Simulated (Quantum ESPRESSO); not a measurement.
**Band extrema and thermoelectric coefficients of GeCl2 (invented, CdI2 type)**

Wanted: the gap, valleys, effective masses and constant-relaxation-time transport of GeCl2 (invented, CdI2 type).

Main program and level: Quantum ESPRESSO 7.5; DFT PBEsol, scalar-relativistic, plane waves, GBRV ultrasoft pseudopotentials.

## Step 1: The structure

Symmetry: P-3m1, No. 164, trigonal system. Conventional cell: a = 3.592 Å, b = 3.592 Å, c = 6.233 Å, α = 90.00°, β = 90.00°, γ = 120.00°. Ge has 6 Cl at 2.54 Å nearest. Cl has 3 Ge at 2.54 Å nearest. Farther neighbours and most contacts between anions are not listed.

## Step 2: A first look on a coarse mesh

A cheap first run: it tells metal from semiconductor and sets the mesh and the occupations of what follows.

Input file probe.in:

```
&CONTROL
  calculation = 'scf'
  prefix      = 'x'
  outdir      = './tmp'
  pseudo_dir  = './pseudo'
  tprnfor     = .true.
  tstress     = .true.
  verbosity   = 'high'
/
&SYSTEM
  ibrav       = 0
  nat         = 3
  ntyp        = 2
  ecutwfc     = 45.0
  ecutrho     = 270.0
  occupations = 'smearing'
  smearing    = 'gaussian'
  degauss     = 0.01
/
&ELECTRONS
  conv_thr         = 1.0d-07
  mixing_beta      = 0.7
  electron_maxstep = 100
/
ATOMIC_SPECIES
 Ge     72.6300  Ge.upf
 Cl     35.4500  Cl.upf
CELL_PARAMETERS angstrom
     3.592100064    0.000000000    0.000000000
    -1.796050032    3.110849908    0.000000000
     0.000000000    0.000000000    6.232940000
ATOMIC_POSITIONS crystal
 Ge     0.000000000   0.000000000   0.000000000
 Cl     0.333333333   0.666666667   0.235277000
 Cl     0.666666667   0.333333333   0.764723000
K_POINTS automatic
 6 6 4 0 0 0
```

The run is started by

```bash
> OMP_NUM_THREADS=1 mpirun -n 4 pw.x -nk 4 -in probe.in > probe.out
```

Log:

```text
Program PWSCF v.7.5

     This program is part of the open-source Quantum ESPRESSO suite
     for quantum simulation of materials; please cite
         "P. Giannozzi et al., J. Phys.:Condens. Matter 21 395502 (2009);
         "P. Giannozzi et al., J. Phys.:Condens. Matter 29 465901 (2017);
         "P. Giannozzi et al., J. Chem. Phys. 152 154105 (2020);
     in publications or presentations arising from this work. More details at

     Message from routine setup:
     using ibrav=0 with symmetry is DISCOURAGED, use correct ibrav instead

     G-vector sticks info
     --------------------
     sticks:   dense  smooth     PW     G-vecs:    dense   smooth      PW
     Sum         847     583    163                35143    19221    3129

     Using Slab Decomposition

     bravais-lattice index     =            0
     lattice parameter (alat)  =       6.7881  a.u.
     unit-cell volume          =     470.0208 (a.u.)^3
     number of atoms/cell      =            3
     number of atomic types    =            2
     number of electrons       =        28.00
     number of Kohn-Sham states=           18
     kinetic-energy cutoff     =      45.0000  Ry
     charge density cutoff     =     270.0000  Ry
     scf convergence threshold =      1.0E-07
     mixing beta               =       0.7000
     number of iterations used =            8  plain     mixing
     Exchange-correlation= SLA  PW   PSX  PSC
                           (   1   4  10   8   0   0   0)

     celldm(1)=   6.788085  celldm(2)=   0.000000  celldm(3)=   0.000000
     celldm(4)=   0.000000  celldm(5)=   0.000000  celldm(6)=   0.000000

     crystal axes: (cart. coord. in units of alat)
               a(1) = (   1.000000   0.000000   0.000000 )
               a(2) = (  -0.500000   0.866025   0.000000 )
               a(3) = (   0.000000   0.000000   1.735180 )

     reciprocal axes: (cart. coord. in units 2 pi/alat)
               b(1) = (  1.000000  0.577350 -0.000000 )
               b(2) = (  0.000000  1.154701  0.000000 )
               b(3) = (  0.000000 -0.000000  0.576309 )

     PseudoPot. # 1 for Ge read from file:
     ./pseudo/Ge.upf
     Pseudo is Ultrasoft + core correction, Zval = 14.0
     Using radial grid of  873 points,  6 beta functions with:
                l(1) =   0
                l(2) =   0
                l(3) =   1
                l(4) =   1
                l(5) =   2
                l(6) =   2
     Q(r) pseudized with  8 coefficients,  rinner =    1.400   1.400   1.400
                                                       1.400   1.400

     PseudoPot. # 2 for Cl read from file:
     ./pseudo/Cl.upf
     Pseudo is Ultrasoft + core correction, Zval =  7.0
     Using radial grid of  909 points,  6 beta functions with:
                l(1) =   0
                l(2) =   0
                l(3) =   1
                l(4) =   1
                l(5) =   2
                l(6) =   2
     Q(r) pseudized with  8 coefficients,  rinner =    1.300   1.300   1.300
                                                       1.300   1.300

     atomic species   valence    mass     pseudopotential
     Ge               14.00    72.63000     Ge( 1.00)
     Cl                7.00    35.45000     Cl( 1.00)

     12 Sym. Ops., with inversion, found

                                    s                        frac. trans.

      isym =  1     identity

 cryst.   s( 1) = (     1          0          0      )
                  (     0          1          0      )
                  (     0          0          1      )

 cart.    s( 1) = (  1.0000000  0.0000000  0.0000000 )
                  (  0.0000000  1.0000000  0.0000000 )
                  (  0.0000000  0.0000000  1.0000000 )

      isym =  2     180 deg rotation - cart. axis [1,0,0]

 cryst.   s( 2) = (     1          0          0      )
                  (    -1         -1          0      )
                  (     0          0         -1      )

 cart.    s( 2) = (  1.0000000  0.0000000  0.0000000 )
                  (  0.0000000 -1.0000000  0.0000000 )
                  (  0.0000000  0.0000000 -1.0000000 )

      isym =  3     120 deg rotation - cryst. axis [0,0,1]

 cryst.   s( 3) = (     0          1          0      )
                  (    -1         -1          0      )
                  (     0          0          1      )

 cart.    s( 3) = ( -0.5000000 -0.8660254  0.0000000 )
                  (  0.8660254 -0.5000000  0.0000000 )
                  (  0.0000000  0.0000000  1.0000000 )

      isym =  4     120 deg rotation - cryst. axis [0,0,-1]

 cryst.   s( 4) = (    -1         -1          0      )
                  (     1          0          0      )
                  (     0          0          1      )

 cart.    s( 4) = ( -0.5000000  0.8660254  0.0000000 )
                  ( -0.8660254 -0.5000000  0.0000000 )
                  (  0.0000000  0.0000000  1.0000000 )

      isym =  5     180 deg rotation - cryst. axis [0,1,0]

 cryst.   s( 5) = (    -1         -1          0      )
[...]
cart.    s( 5) = ( -0.5000000 -0.8660254  0.0000000 )
[...]
isym =  6     180 deg rotation - cryst. axis [1,1,0]

 cryst.   s( 6) = (     0          1          0      )
[...]
cart.    s( 6) = ( -0.5000000  0.8660254  0.0000000 )
[...]
isym =  7     inversion

 cryst.   s( 7) = (    -1          0          0      )
[...]
cart.    s( 7) = ( -1.0000000  0.0000000  0.0000000 )
[...]
isym =  8     inv. 180 deg rotation - cart. axis [1,0,0]

 cryst.   s( 8) = (    -1          0          0      )
[...]
cart.    s( 8) = ( -1.0000000  0.0000000  0.0000000 )
[...]
isym =  9     inv. 120 deg rotation - cryst. axis [0,0,1]

 cryst.   s( 9) = (     0         -1          0      )
[...]
cart.    s( 9) = (  0.5000000  0.8660254  0.0000000 )
[...]
isym = 10     inv. 120 deg rotation - cryst. axis [0,0,-1]

 cryst.   s(10) = (     1          1          0      )
[...]
cart.    s(10) = (  0.5000000 -0.8660254  0.0000000 )
[...]
isym = 11     inv. 180 deg rotation - cryst. axis [0,1,0]

 cryst.   s(11) = (     1          1          0      )
                  (     0         -1          0      )
                  (     0          0          1      )

 cart.    s(11) = (  0.5000000  0.8660254  0.0000000 )
                  (  0.8660254 -0.5000000  0.0000000 )
                  (  0.0000000  0.0000000  1.0000000 )

[...]
k = 0.0000-0.5774 0.1441 (  2408 PWs)   bands (ev):

[...]
occupation numbers
[...]
k = 0.0000-0.5774-0.2882 (  2396 PWs)   bands (ev):

[...]
occupation numbers
[...]
k = 0.1667 0.2887 0.0000 (  2395 PWs)   bands (ev):

[...]
occupation numbers
[...]
k = 0.1667 0.2887 0.1441 (  2387 PWs)   bands (ev):

[...]
occupation numbers
[...]
k = 0.1667 0.2887-0.2882 (  2392 PWs)   bands (ev):

[...]
occupation numbers
[...]
k = 0.1667 0.4811 0.0000 (  2391 PWs)   bands (ev):

[...]
occupation numbers
[...]
k = 0.1667 0.4811 0.1441 (  2398 PWs)   bands (ev):

[...]
occupation numbers
[...]
k = 0.1667 0.4811-0.2882 (  2402 PWs)   bands (ev):

[...]
occupation numbers
[...]
k = 0.3333 0.5774 0.0000 (  2403 PWs)   bands (ev):

[...]
occupation numbers
[...]
k = 0.3333 0.5774 0.1441 (  2403 PWs)   bands (ev):

[...]
occupation numbers
[...]
k = 0.3333 0.5774-0.2882 (  2424 PWs)   bands (ev):

[...]
10.0271  13.1323

     occupation numbers
[...]
0.0000   0.0000

          k = 0.0000 0.1925-0.1441 (  2398 PWs)   bands (ev):

[...]
9.0518  12.0767

     occupation numbers
[...]
0.0000   0.0000

          k = 0.0000 0.3849-0.1441 (  2395 PWs)   bands (ev):

   -19.3099 -19.2881 -19.2827 -19.2716 -19.2715 -10.8029 -10.2255  -3.1844
    -0.6113   0.7346   1.0882   2.0507   2.2186   4.3684   7.9078   9.3555
     9.4092  10.9022

     occupation numbers
     1.0000   1.0000   1.0000   1.0000   1.0000   1.0000   1.0000   1.0000
     1.0000   1.0000   1.0000   1.0000   1.0000   1.0000   0.0000   0.0000
     0.0000   0.0000

          k =-0.1667 0.4811-0.1441 (  2398 PWs)   bands (ev):

   -19.3099 -19.2918 -19.2813 -19.2724 -19.2684 -10.4693 -10.1531  -3.4825
    -0.7682   0.2407   0.6220   1.7079   2.0286   4.4374   8.5268   9.3390
     9.6345  11.3411

     occupation numbers
     1.0000   1.0000   1.0000   1.0000   1.0000   1.0000   1.0000   1.0000
     1.0000   1.0000   1.0000   1.0000   1.0000   1.0000   0.0000   0.0000
     0.0000   0.0000

     the Fermi energy is     5.7007 ev

!    total energy              =    -279.74434178 Ry
     estimated scf accuracy    <       0.00000005 Ry
     smearing contrib. (-TS)   =      -0.00000000 Ry
     internal energy E=F+TS    =    -279.74434178 Ry

     The total energy is F=E-TS. E is the sum of the following terms:
     one-electron contribution =    -194.13231948 Ry
     hartree contribution      =     115.19659259 Ry
     xc contribution           =     -76.34836542 Ry
     ewald contribution        =    -124.46024947 Ry

     convergence has been achieved in   6 iterations

     negative rho (up, down):  2.849E-02 0.000E+00

     Forces acting on atoms (cartesian axes, Ry/au):

     atom    1 type  1   force =     0.00000000    0.00000000    0.00000000
     atom    2 type  2   force =     0.00000000    0.00000000    0.03563042
     atom    3 type  2   force =    -0.00000000    0.00000000   -0.03563042
     The non-local contrib.  to forces
     atom    1 type  1   force =    -0.00000000   -0.00000000    0.00000000
     atom    2 type  2   force =     0.00000000   -0.00000000   -0.15554016
     atom    3 type  2   force =    -0.00000000   -0.00000000    0.15554016
     The ionic contribution  to forces
     atom    1 type  1   force =    -0.00000000   -0.00000000   -0.00000000
     atom    2 type  2   force =     0.00000001   -0.00000000   13.20464288
     atom    3 type  2   force =    -0.00000001    0.00000000  -13.20464288
     The local contribution  to forces
     atom    1 type  1   force =     0.00000000    0.00000000    0.00000000
     atom    2 type  2   force =     0.00000002   -0.00000001  -13.01566193
     atom    3 type  2   force =    -0.00000002    0.00000001   13.01566193
     The core correction contribution to forces
     atom    1 type  1   force =     0.00000000   -0.00000000   -0.00000000
     atom    2 type  2   force =    -0.00000000    0.00000000    0.00179736
     atom    3 type  2   force =     0.00000000   -0.00000000   -0.00179736
     The Hubbard contrib.    to forces
     atom    1 type  1   force =     0.00000000    0.00000000    0.00000000
     atom    2 type  2   force =     0.00000000    0.00000000    0.00000000
     atom    3 type  2   force =     0.00000000    0.00000000    0.00000000
     The SCF correction term to forces
     atom    1 type  1   force =     0.00000000    0.00000000    0.00000000
     atom    2 type  2   force =     0.00000000   -0.00000000    0.00039227
     atom    3 type  2   force =    -0.00000000    0.00000000   -0.00039227

     Total force =     0.050389     Total SCF correction =     0.000555

     Computing stress (Cartesian axis) and pressure

     negative rho (up, down):  2.849E-02 0.000E+00
          total   stress  (Ry/bohr**3)                   (kbar)     P=       80.58
   0.00060740  -0.00000000   0.00000000           89.35       -0.00        0.00
  -0.00000000   0.00060740   0.00000000           -0.00       89.35        0.00
  -0.00000000  -0.00000000   0.00042854           -0.00       -0.00       63.04

     kinetic stress (kbar)   7944.16     -0.00      0.00
                               -0.00   7944.16     -0.00
                                0.00     -0.00   7950.47

     local   stress (kbar) -21519.62      0.00     -0.00
                                0.00 -21519.62      0.00
                               -0.00      0.00  19927.76

     nonloc. stress (kbar)   5410.08      0.00      0.00
                                0.00   5410.08      0.00
                                0.00     -0.00   5397.08

     hartree stress (kbar)  18331.39     -0.00     -0.00
                               -0.00  18331.39      0.00
                               -0.00      0.00   -609.05

     exc-cor stress (kbar)   7312.33     -0.00      0.00
                               -0.00   7312.33     -0.00
                                0.00     -0.00   7309.95

     corecor stress (kbar) -11912.96      0.00     -0.00
                                0.00 -11912.96     -0.00
                               -0.00     -0.00 -11912.19

     ewald   stress (kbar)  -5476.03     -0.00      0.00
                               -0.00  -5476.03     -0.00
                                0.00     -0.00 -28000.98

     hubbard stress (kbar)      0.00      0.00      0.00
                                0.00      0.00      0.00
                                0.00      0.00      0.00

     DFT-D   stress (kbar)      0.00      0.00      0.00
[...]
XDM     stress (kbar)      0.00      0.00      0.00
[...]
dft-nl  stress (kbar)      0.00      0.00      0.00
                                0.00      0.00      0.00
                                0.00      0.00      0.00

     TS-vdW  stress (kbar)      0.00      0.00      0.00
                                0.00      0.00      0.00
                                0.00      0.00      0.00

     MDB     stress (kbar)      0.00      0.00      0.00
                                0.00      0.00      0.00
                                0.00      0.00      0.00

     3D-RISM stress (kbar)      0.00      0.00      0.00
                                0.00      0.00      0.00
                                0.00      0.00      0.00

     Writing all to output data dir ./tmp/x.save/ :
     XML data file, charge density, pseudopotentials, collected wavefunctions

   JOB DONE.
```

It took 5.8 s on 4 MPI ranks of Arm Neoverse V1, shared host; peak memory 0.09 GiB; 23 s of CPU time.

A gap read on the k-mesh alone can miss the band edges.

This step gave:

* free energy: -3806.1157 eV
* energy per atom: -1268.7052 eV
* volume per atom: 23.22 Å³
* pressure: 8.058 GPa
* gap on the ground-state mesh: 2.371 eV

Force by atom:

| atom | x (eV/Å) | y (eV/Å) | z (eV/Å) | size |
| --- | --- | --- | --- | --- |
| Ge1 | 0.000 | 0.000 | 0.000 | 0.000 |
| Cl2 | 0.000 | 0.000 | 0.916 | 0.916 |
| Cl3 | 0.000 | 0.000 | -0.916 | 0.916 |

The cell starts compressed (8.1 GPa), and the mesh shows a gap of 2.37 eV.

(Part 1 of 7 ends here.)

[Launcher and loader lines and one remark on files are left out of these logs.]

[Logs are printed without paths, hosts, clocks, repeated set-up lines and the standing remarks that a program may print on its own settings, such as how far it seeks lower states.]

[Hosts, paths, dates, database ids (printed as entryN), source tags and the programs' standing remarks are cut or masked in the printed files.]
